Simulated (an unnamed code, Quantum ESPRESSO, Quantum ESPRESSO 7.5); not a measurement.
**The work function of Rh(100), 5 layers, one monolayer of Se on top sites, level by level**

How much energy does it take to lift an electron out of Rh(100), 5 layers, one monolayer of Se on top sites, and how far do the settings matter?

Method: plane-wave DFT, PBE, GBRV ultrasoft pseudopotentials (geometry and cross-check by the unnamed code with PAW datasets; geometry under PBE), in Quantum ESPRESSO 7.5.

## Step 1: Starting point

The cell holds 6 atoms: 5 Rh and 1 Se. Cell: a = 2.687 Å, b = 2.687 Å, c = 26.600 Å, α = 90.0°, β = 90.0°, γ = 90.0°. It derives from Rh. Vacuum lies along c.

## Step 2: Relaxation with the unnamed code

The geometry comes first, from a plane-wave PAW code, so that the later runs on this slab share one structure.

The input, input.yaml:

```yaml
crystal:
  lattice:
    - [2.6870057685, 0.0, 0.0]
    - [0.0, 2.6870057685, 0.0]
    - [0.0, 0.0, 26.6]
  atoms:
    - { symbol: Rh, position: [0.0, 0.0, 0.3120300752] }
    - { symbol: Rh, position: [0.5, 0.5, 0.3834586466] }
    - { symbol: Rh, position: [0.0, 0.0, 0.454887218] }
    - { symbol: Rh, position: [0.5, 0.5, 0.5263157895] }
    - { symbol: Rh, position: [0.0, 0.0, 0.5977443609] }
    - { symbol: Se, position: [0.0, 0.0, 0.6962406015] }
kpoints:
  mp_grid: { grid: [10, 10, 1] }
hamiltonian:
  xc: pbe
scf:
  occupations: { method: fermi_dirac, width: 0.1 }
  convergence: { dr2_threshold: 1.0e-08 }
efield:
  axis: 3
  dipole_correction: true
  ramp_position: 0.97
  ramp_width: 0.04
relax:
  f_tol: 0.01
  constraints: [{ sites: [0, 1, 2] }]
output:
  write_potential: true
  write_density: true
  volumetric_format: npy
```

Started as:

```console
$ dft run input.yaml --threads 4 --pin off --max-ram 8192MiB --backend cpu --events-out ev --progress --plain --runs-dir out
```

Numbers of over 12 decimals in the logs are rounded to 6 here.

What it wrote:

```text
Engine: dft, aarch64-unknown-linux-gnu
Pseudopotentials: kind: paw
Pseudopotential: Rh, paw, valence charge 17, recommended cutoff 420 eV (normal), Rh.paw
Pseudopotential: Se, paw, valence charge 16, recommended cutoff 420 eV (normal), Se.paw
Functional definition: PBE
  parameter kappa = 0.804
  parameter beta = 0.066725
  exchange = pbe_x(kappa = kappa, mu = beta*pi^2/3)
  correlation = pbe_c(beta = beta)
Crystal: 6 atoms, lattice volume = 192.052 Å³
Basis set: ecut = 420 eV, 3797 PW (Γ), exchange–correlation on 36×36×360 points (8 copies of the dense FFT grid, shifted against one another)
Bands: 61, of which v1, the nominal top of the filled ones, is band 51 counted from 1 (50 counted from 0)
Symmetry: 8 space group operations
Space group: P4mm (ITA 99), of the structure as read, at distance tolerance 5.8e-5 Å
k-points: 21 of 100
Non-local potential: Rh, projectors of the file, l = 0: 3, l = 1: 2, l = 2: 2, l = 3: 1
Non-local potential: Se, projectors of the file, l = 0: 2, l = 1: 2, l = 2: 3, l = 3: 1
PAW form: soft (Blöchl's): semilocal exchange-correlation on the pseudo side does not see the compensation charge
PAW one-centre angular grid: Rh, 590 points (default); XC on 64 Gauss nodes
PAW one-centre angular grid: Se, 590 points (default); XC on 64 Gauss nodes
Initial density: superposition of atomic densities (neutral atoms: chi_scale 0, normalization atom), corrected by the library's trained network
Initial wavefunctions: pseudopotential atomic-orbital guess
Functional: x = pbe(κ = 0.804, μ = 0.219515), c = pbe(β = 0.066725)
SCF iter   1: F=—  HF=-37482.334009 eV  |F-HF|=—  |Δ(HF+E_count)|=         —  Δρ=1.57e-2  dr2=1.18e1  ethr=1.77e-3  p=0.047 e·Å  D=4.44e-2 V/Å  ΔV_dip=-1.18 eV  dr2_dipole=6.56e0  V_vac-E_F(+/−)=3.72/4.90 eV  ⟨swp⟩=8.1  Hψ=5808  notcnv=0  defer=3
efield: sawtooth ramp at fractional position 0.9700 (set: `efield.ramp_position`, or a place that a band, a saddle search or an elastic batch's reference lends), width 0.0400; the density the first Hamiltonian is built on has a dipole p = 0.047 e·Å; the dipole correction subtracts the counter field D = 4.44e-2 V/Å, which shifts the + side's vacuum level by -1.18 eV against the − side's; the planar-averaged density in the ramp window peaks in size at 1.7e-5 e/Å³
preconditioner: auto → LDOS  [metal: Δε(μ)=0.004 eV  Ē_g=6.208 eV  σ=0.100 eV  W_gap=0.01  n_scr=48 (ndim 8)  ℏωp=19.1 eV  f_vac=0.495  D(μ)=8.47/eV (n_scr^D=74)  β→1.0]
SCF iter   2: F=—  HF=-37482.230150 eV  |F-HF|=—  |Δ(HF+E_count)|=   1.04e-1  Δρ=3.86e-3  dr2=6.74e-2  ethr=1.77e-3  p=0.025 e·Å  D=2.37e-2 V/Å  ΔV_dip=-0.63 eV  dr2_dipole=2.31e-2  V_vac-E_F(+/−)=4.43/5.06 eV  ⟨swp⟩=2.4  Hψ=1604  notcnv=0  defer=16
SCF iter   3: F=—  HF=-37482.233276 eV  |F-HF|=—  |Δ(HF+E_count)|=   3.13e-3  Δρ=3.09e-3  dr2=4.48e-2  ethr=6.67e-5  p=0.029 e·Å  D=2.73e-2 V/Å  ΔV_dip=-0.73 eV  dr2_dipole=8.69e-3  V_vac-E_F(+/−)=4.29/5.01 eV  ⟨swp⟩=3.0  Hψ=2575  notcnv=0  defer=16
SCF iter   4: F=—  HF=-37482.225809 eV  |F-HF|=—  |Δ(HF+E_count)|=   7.47e-3  Δρ=4.41e-4  dr2=1.05e-3  ethr=4.44e-5  p=0.026 e·Å  D=2.45e-2 V/Å  ΔV_dip=-0.65 eV  dr2_dipole=4.63e-6  V_vac-E_F(+/−)=4.40/5.05 eV  ⟨swp⟩=2.0  Hψ=1955  notcnv=0  defer=16
SCF iter   5: F=—  HF=-37482.225830 eV  |F-HF|=—  |Δ(HF+E_count)|=   2.06e-5  Δρ=1.60e-4  dr2=8.26e-5  ethr=1.04e-6  p=0.026 e·Å  D=2.46e-2 V/Å  ΔV_dip=-0.66 eV  dr2_dipole=1.48e-5  V_vac-E_F(+/−)=4.40/5.06 eV  ⟨swp⟩=2.4  Hψ=2066  notcnv=0  defer=16
SCF iter   6: F=—  HF=-37482.225571 eV  |F-HF|=—  |Δ(HF+E_count)|=   2.59e-4  Δρ=5.14e-5  dr2=9.41e-6  ethr=8.18e-8  p=0.026 e·Å  D=2.48e-2 V/Å  ΔV_dip=-0.66 eV  dr2_dipole=7.45e-8  V_vac-E_F(+/−)=4.40/5.06 eV  ⟨swp⟩=2.0  Hψ=1867  notcnv=0  defer=16
SCF iter   7: F=—  HF=-37482.225573 eV  |F-HF|=—  |Δ(HF+E_count)|=   2.35e-6  Δρ=1.97e-5  dr2=2.28e-6  ethr=9.32e-9  p=0.026 e·Å  D=2.49e-2 V/Å  ΔV_dip=-0.66 eV  dr2_dipole=8.59e-8  V_vac-E_F(+/−)=4.40/5.07 eV  ⟨swp⟩=2.0  Hψ=1808  notcnv=0  defer=15
SCF iter   8: F=—  HF=-37482.225574 eV  |F-HF|=—  |Δ(HF+E_count)|=   5.11e-7  Δρ=8.41e-6  dr2=3.82e-7  ethr=2.25e-9  p=0.027 e·Å  D=2.50e-2 V/Å  ΔV_dip=-0.66 eV  dr2_dipole=2.58e-8  V_vac-E_F(+/−)=4.40/5.07 eV  ⟨swp⟩=2.0  Hψ=1743  notcnv=0  defer=15
SCF iter   9: F=—  HF=-37482.225574 eV  |F-HF|=—  |Δ(HF+E_count)|=   9.24e-8  Δρ=2.79e-6  dr2=1.90e-8  ethr=3.78e-10  p=0.027 e·Å  D=2.50e-2 V/Å  ΔV_dip=-0.67 eV  dr2_dipole=4.37e-9  V_vac-E_F(+/−)=4.40/5.07 eV  ⟨swp⟩=2.1  Hψ=1770  notcnv=0  defer=15
SCF iter  10: F=-37482.225574 eV  HF=-37482.225574 eV  |F-HF|=2.48e-8  |Δ(HF+E_count)|=   3.89e-8  Δρ=9.86e-7  dr2=1.72e-9  ethr=9.90e-12  p=0.027 e·Å  D=2.50e-2 V/Å  ΔV_dip=-0.67 eV  dr2_dipole=2.01e-10  V_vac-E_F(+/−)=4.40/5.07 eV  ⟨swp⟩=10.0  Hψ=9052  notcnv=0
SCF 1 converged in 10 iterations: F = -37482.225574 eV  dr2 = 1.72e-9
  greatest PAW one-centre occupation: 1.000 electrons in one spin orbital (limit 2), on the Se atom at site 5 (counted from 0), in its partial waves of l = 2
relax step   1: F+E_penalty+E_count = -37482.22557408 eV  Δ(F+E_penalty+E_count) = +0.000e0 eV  max|allowed force component| = 9.079e-1 eV/Å  Δτ_max = 0.0000 Å  (10 SCF iters, accepted)
Initial density: handed on by an earlier stage of this run
Initial wavefunctions: those handed on with the density
iter 1 solved again at ethr=2.15e-4 eV; its pass at ethr=3.10e-3 eV (dr2=2.17e-1 eV) is discarded
SCF iter   1: F=—  HF=-37482.347460 eV  |F-HF|=—  |Δ(HF+E_count)|=         —  Δρ=8.20e-3  dr2=2.43e-1  ethr=2.15e-4  p=0.027 e·Å  D=2.50e-2 V/Å  ΔV_dip=-0.67 eV  dr2_dipole=3.91e-2  V_vac-E_F(+/−)=4.42/5.08 eV  ⟨swp⟩=1.6  Hψ=5114  notcnv=0  defer=10
efield: sawtooth ramp at fractional position 0.9700 (set: `efield.ramp_position`, or a place that a band, a saddle search or an elastic batch's reference lends), width 0.0400; the density the first Hamiltonian is built on has a dipole p = 0.027 e·Å; the dipole correction subtracts the counter field D = 2.50e-2 V/Å, which shifts the + side's vacuum level by -0.67 eV against the − side's; the planar-averaged density in the ramp window peaks in size at 8.2e-6 e/Å³
preconditioner: auto → LDOS  [metal: Δε(μ)=0.005 eV  Ē_g=6.356 eV  σ=0.100 eV  W_gap=0.01  n_scr=48 (ndim 8)  ℏωp=19.1 eV  f_vac=0.503  D(μ)=8.30/eV (n_scr^D=74)  β→1.0]
SCF iter   2: F=—  HF=-37482.345894 eV  |F-HF|=—  |Δ(HF+E_count)|=   1.57e-3  Δρ=3.79e-3  dr2=5.98e-2  ethr=2.15e-4  p=0.036 e·Å  D=3.35e-2 V/Å  ΔV_dip=-0.89 eV  dr2_dipole=6.08e-3  V_vac-E_F(+/−)=4.18/5.07 eV  ⟨swp⟩=2.0  Hψ=1974  notcnv=0  defer=10
[...]
SCF iter   2: F=—  HF=-37482.351469 eV  |F-HF|=—  |Δ(HF+E_count)|=   1.40e-4  Δρ=9.47e-4  dr2=2.54e-3  ethr=1.05e-5  p=0.032 e·Å  D=3.02e-2 V/Å  ΔV_dip=-0.80 eV  dr2_dipole=1.43e-6  V_vac-E_F(+/−)=4.27/5.07 eV  ⟨swp⟩=2.0  Hψ=2094  notcnv=0  defer=14
SCF iter   3: F=—  HF=-37482.351130 eV  |F-HF|=—  |Δ(HF+E_count)|=   3.40e-4  Δρ=5.01e-4  dr2=1.03e-3  ethr=2.51e-6  p=0.033 e·Å  D=3.10e-2 V/Å  ΔV_dip=-0.82 eV  dr2_dipole=9.19e-5  V_vac-E_F(+/−)=4.25/5.07 eV  ⟨swp⟩=2.8  Hψ=2320  notcnv=0  defer=14
SCF iter   4: F=—  HF=-37482.350925 eV  |F-HF|=—  |Δ(HF+E_count)|=   2.04e-4  Δρ=5.97e-5  dr2=6.83e-6  ethr=1.02e-6  p=0.033 e·Å  D=3.07e-2 V/Å  ΔV_dip=-0.82 eV  dr2_dipole=2.55e-7  V_vac-E_F(+/−)=4.25/5.07 eV  ⟨swp⟩=2.6  Hψ=1968  notcnv=0  defer=14
SCF iter   5: F=—  HF=-37482.350588 eV  |F-HF|=—  |Δ(HF+E_count)|=   3.38e-4  Δρ=2.57e-5  dr2=1.96e-6  ethr=6.76e-9  p=0.033 e·Å  D=3.08e-2 V/Å  ΔV_dip=-0.82 eV  dr2_dipole=1.34e-9  V_vac-E_F(+/−)=4.25/5.07 eV  ⟨swp⟩=2.9  Hψ=2539  notcnv=0  defer=14
SCF iter   6: F=—  HF=-37482.350589 eV  |F-HF|=—  |Δ(HF+E_count)|=   1.10e-6  Δρ=8.54e-6  dr2=3.53e-7  ethr=1.94e-9  p=0.033 e·Å  D=3.08e-2 V/Å  ΔV_dip=-0.82 eV  dr2_dipole=4.23e-8  V_vac-E_F(+/−)=4.25/5.07 eV  ⟨swp⟩=2.0  Hψ=1724  notcnv=0  defer=14
SCF iter   7: F=—  HF=-37482.350589 eV  |F-HF|=—  |Δ(HF+E_count)|=   2.07e-7  Δρ=4.76e-6  dr2=1.40e-7  ethr=3.50e-10  p=0.033 e·Å  D=3.08e-2 V/Å  ΔV_dip=-0.82 eV  dr2_dipole=3.73e-8  V_vac-E_F(+/−)=4.25/5.07 eV  ⟨swp⟩=2.3  Hψ=1847  notcnv=0  defer=14
SCF iter   8: F=-37482.350589 eV  HF=-37482.350589 eV  |F-HF|=3.57e-9  |Δ(HF+E_count)|=   8.55e-8  Δρ=1.11e-6  dr2=6.86e-9  ethr=9.90e-12  p=0.033 e·Å  D=3.08e-2 V/Å  ΔV_dip=-0.82 eV  dr2_dipole=1.13e-9  V_vac-E_F(+/−)=4.25/5.07 eV  ⟨swp⟩=9.1  Hψ=9304  notcnv=0
SCF 3 converged in 8 iterations: F = -37482.350589 eV  dr2 = 6.86e-9
relax step   3: F+E_penalty+E_count = -37482.35058896 eV  Δ(F+E_penalty+E_count) = -1.466e-2 eV  max|allowed force component| = 2.920e-2 eV/Å  Δτ_max = 0.0431 Å  (8 SCF iters, accepted)
SCF iter   1: F=—  HF=-37482.350991 eV  |F-HF|=—  |Δ(HF+E_count)|=         —  Δρ=1.17e-4  dr2=1.15e-4  ethr=3.79e-7  p=0.033 e·Å  D=3.08e-2 V/Å  ΔV_dip=-0.82 eV  dr2_dipole=3.04e-5  V_vac-E_F(+/−)=4.25/5.07 eV  ⟨swp⟩=2.3  Hψ=2369  notcnv=0  defer=13
efield: sawtooth ramp at fractional position 0.9700 (set: `efield.ramp_position`, or a place that a band, a saddle search or an elastic batch's reference lends), width 0.0400; the density the first Hamiltonian is built on has a dipole p = 0.033 e·Å; the dipole correction subtracts the counter field D = 3.08e-2 V/Å, which shifts the + side's vacuum level by -0.82 eV against the − side's; the planar-averaged density in the ramp window peaks in size at 4.3e-6 e/Å³
preconditioner: auto → LDOS  [metal: Δε(μ)=0.015 eV  Ē_g=6.316 eV  σ=0.100 eV  W_gap=0.04  n_scr=48 (ndim 8)  ℏωp=19.1 eV  f_vac=0.501  D(μ)=8.32/eV (n_scr^D=74)  β→1.0]
SCF iter   2: F=—  HF=-37482.350990 eV  |F-HF|=—  |Δ(HF+E_count)|=   6.52e-7  Δρ=5.45e-5  dr2=1.69e-5  ethr=1.14e-7  p=0.033 e·Å  D=3.09e-2 V/Å  ΔV_dip=-0.82 eV  dr2_dipole=2.06e-6  V_vac-E_F(+/−)=4.25/5.07 eV  ⟨swp⟩=2.0  Hψ=1858  notcnv=0  defer=13
SCF iter   3: F=—  HF=-37482.350651 eV  |F-HF|=—  |Δ(HF+E_count)|=   3.40e-4  Δρ=6.13e-5  dr2=1.50e-5  ethr=1.67e-8  p=0.033 e·Å  D=3.08e-2 V/Å  ΔV_dip=-0.82 eV  dr2_dipole=3.50e-7  V_vac-E_F(+/−)=4.25/5.07 eV  ⟨swp⟩=3.4  Hψ=2693  notcnv=0  defer=13
SCF iter   4: F=—  HF=-37482.350648 eV  |F-HF|=—  |Δ(HF+E_count)|=   2.54e-6  Δρ=4.62e-6  dr2=1.51e-7  ethr=1.49e-8  p=0.033 e·Å  D=3.08e-2 V/Å  ΔV_dip=-0.82 eV  dr2_dipole=7.45e-8  V_vac-E_F(+/−)=4.25/5.07 eV  ⟨swp⟩=2.1  Hψ=1853  notcnv=0  defer=13
SCF iter   5: F=—  HF=-37482.350646 eV  |F-HF|=—  |Δ(HF+E_count)|=   2.46e-6  Δρ=1.98e-6  dr2=8.71e-9  ethr=9.90e-12  p=0.033 e·Å  D=3.08e-2 V/Å  ΔV_dip=-0.82 eV  dr2_dipole=2.12e-9  V_vac-E_F(+/−)=4.25/5.07 eV  ⟨swp⟩=8.9  Hψ=10313  notcnv=0
SCF iter   6: F=-37482.350646 eV  HF=-37482.350646 eV  |F-HF|=5.92e-9  |Δ(HF+E_count)|=   4.60e-8  Δρ=5.44e-7  dr2=1.72e-9  ethr=8.62e-12  p=0.033 e·Å  D=3.08e-2 V/Å  ΔV_dip=-0.82 eV  dr2_dipole=1.36e-10  V_vac-E_F(+/−)=4.25/5.07 eV  ⟨swp⟩=7.4  Hψ=8450  notcnv=0
SCF 4 converged in 6 iterations: F = -37482.350646 eV  dr2 = 1.72e-9
relax step   4: F+E_penalty+E_count = -37482.35064574 eV  Δ(F+E_penalty+E_count) = -5.678e-5 eV  max|allowed force component| = 3.895e-3 eV/Å  Δτ_max = 0.0031 Å  (6 SCF iters, accepted)
NSCF: frozen V_eff on 21 k-points
the band table was solved once a step of the walk had ended and its energy, with any forces and stress, was formed, with the checks that follow a solve (6306 applications of the Hamiltonian). They found nothing against the state; the energy, forces and stress were not computed again (output.eigenvalues in the input reference)
WARN: The output density's exchange-correlation potential varies sharply where the density is thin. Do not read a vacuum level from v_tot or v_xc, or from such a field of the output density. On a cell that repeats whose density bears no net charge and no dipole along the vacuum's axis use v_es (v_loc + v_h of the components); under efield.dipole_correction with no amplitude use v_es + v_field, which holds any externa [...]
SCF converged after 6 iterations
Free energy (F): -37482.350646 eV
Harris-Foulkes:  -37482.350646 eV  (|F-HF|=5.92e-9)
Internal energy: -37482.078692 eV  (E = F + TS)
E sigma→0 (E₀):  -37482.214669 eV
Entropy (-TS):   -0.271954 eV (-45.326 meV/atom)
Fermi energy:    6.687666 eV
Dipole field:    D = 0.030800 V/Å  (p = 0.032690 e·Å, saw-weighted, corrected)
Work function:   Φ+ = 4.2524 eV   Φ− = 5.0717 eV
Levels:          The Fermi level and band energies are counted from a zero that moves with the ramp; work functions are not
--- Per-component energies (eV) ---
  E_band       = -2160.249783
  E_kinetic    = 2982.522237
  E_local      = -187106.211468  (includes V_loc(G=0)·N_el)
  E_nonlocal   = 1182.130336
  E_hartree    = 91704.771323
  E_xc         = -1211.357241
  E_vxc        = -1487.760626  (∫ρ·V_xc dr)
  E_paw        = -19847.985537  (= ΣΔE_a)
  E_vpaw       = -1140.243013  (= ΣTr[D̂ρ^β])
  E_aug_tail   = 0.003698  (compensation charges beyond the density's cutoff)
  E_efield     = 0.000503  (sawtooth field / dipole correction)
  E_vefield    = -0.237387  (∫n·V_field dr)
  E_ewald      = 74814.047457
  E_smearing   = -0.271954  (= −TS)
  E_closure    = 0.000000  (closes the sum)
  Σ components = -37482.350646   (vs F -37482.350646, Δ=0.00e0)
--- Forces (eV/Å), atoms counted from 1 ---
  atom   1  Rh    -0.00000000     0.00000000     0.27447901
  atom   2  Rh     0.00000000     0.00000000    -0.51906486
  atom   3  Rh    -0.00000000     0.00000000     0.24523209
  atom   4  Rh    -0.00000000     0.00000000    -0.00278636
  atom   5  Rh    -0.00000000     0.00000000     0.00389536
  atom   6  Se     0.00000000     0.00000000    -0.00175292
  max |Σ_I F_I| component: 2.31e-6 eV/Å
--- Band table (eV; the first three rows and the last of 21) ---
  k-point 0: bands = [... 47 lower, 6.2639, 6.6473, 6.6473, 6.7453, 6.8657, 7.1463, 7.3025, 7.4258, ... 6 higher]
  k-point 1: bands = [... 47 lower, 6.2264, 6.2783, 6.3443, 6.5575, 6.8926, 6.9860, 7.1723, 7.4964, ... 6 higher]
  k-point 2: bands = [... 47 lower, 5.8117, 5.8958, 5.9956, 6.1795, 6.6139, 6.7972, 7.0931, 7.2520, ... 6 higher]
  k-point 20: bands = [... 47 lower, 6.9480, 7.7093, 7.7345, 7.7570, 8.0766, 8.2386, 8.6970, 10.4304, ... 6 higher]
--- Relaxed structure (4 steps of the walk, 4 accepted, 0 SCFs on fresh bases) ---
  F+E_penalty+E_count = -37482.35064574 eV   max|allowed force component| = 3.895e-3 eV/Å
  atoms:
    - { symbol: Rh, position: [0.0, 0.0, 0.312030] }
    - { symbol: Rh, position: [0.5, 0.5, 0.3834586466] }
    - { symbol: Rh, position: [0.0, 0.0, 0.454887218] }
    - { symbol: Rh, position: [0.5, 0.5, 0.528139] }
    - { symbol: Rh, position: [0, 0.0, 0.599954] }
    - { symbol: Se, position: [0, 0.0, 0.690438] }
```

It took 26 s on 4 threads of Arm Neoverse V2, shared host; peak memory 0.62 GiB.

Step by step:

| step | energy less that of the first step (eV) | largest force component (eV/Å) |
| --- | --- | --- |
| 1 | 0.0000 | 0.9079 |
| 2 | -0.1104 | 0.4371 |
| 3 | -0.1250 | 0.0292 |
| 4 | -0.1251 | 0.0039 |

The atoms that moved most (Å):

| atom | dx | dy | dz | length |
| --- | --- | --- | --- | --- |
| Se6 | 0.000 | 0.000 | -0.154 | 0.154 |
| Rh5 | 0.000 | 0.000 | 0.059 | 0.059 |
| Rh4 | 0.000 | 0.000 | 0.048 | 0.048 |

Final coordinates:

```xyz
6
Lattice="2.6870 0.0000 0.0000 0.0000 2.6870 0.0000 0.0000 0.0000 26.6000" Properties=species:S:1:pos:R:3
Rh    0.0000    0.0000    8.3000
Rh    1.3435    1.3435   10.2000
Rh    0.0000    0.0000   12.1000
Rh    1.3435    1.3435   14.0485
Rh    0.0000    0.0000   15.9588
Se    0.0000    0.0000   18.3656
```

The relaxation lowers the energy by 21 meV an atom. Held were the atoms numbered 1, 2 and 3; the forces quoted are those on the free ones.

Read from the output:

```
free energy                     : -37482.3506 eV
energy at zero smearing         : -37482.2147 eV
smearing term TS                : 0.2720 eV
Fermi energy                    : 6.688 eV
symmetry operations             : 8
work function of the upper face : 4.252 eV
work function of the lower face : 5.072 eV
dipole along the normal         : 0.03269 e·Å
```

[end of part 1 of 5]

[Logs are printed without paths, hosts, clocks, repeated set-up lines and the standing remarks that a program may print on its own settings, such as how far it seeks lower states.]

[Hosts, paths, dates, database ids (printed as entryN), source tags and the programs' standing remarks are cut or masked in the printed files.]

[Maps of the electrostatic potential energy from the unnamed code leave out the sawtooth potential of an applied field or a dipole correction, so their vacuum need not be flat; planar profiles and work functions include it.]
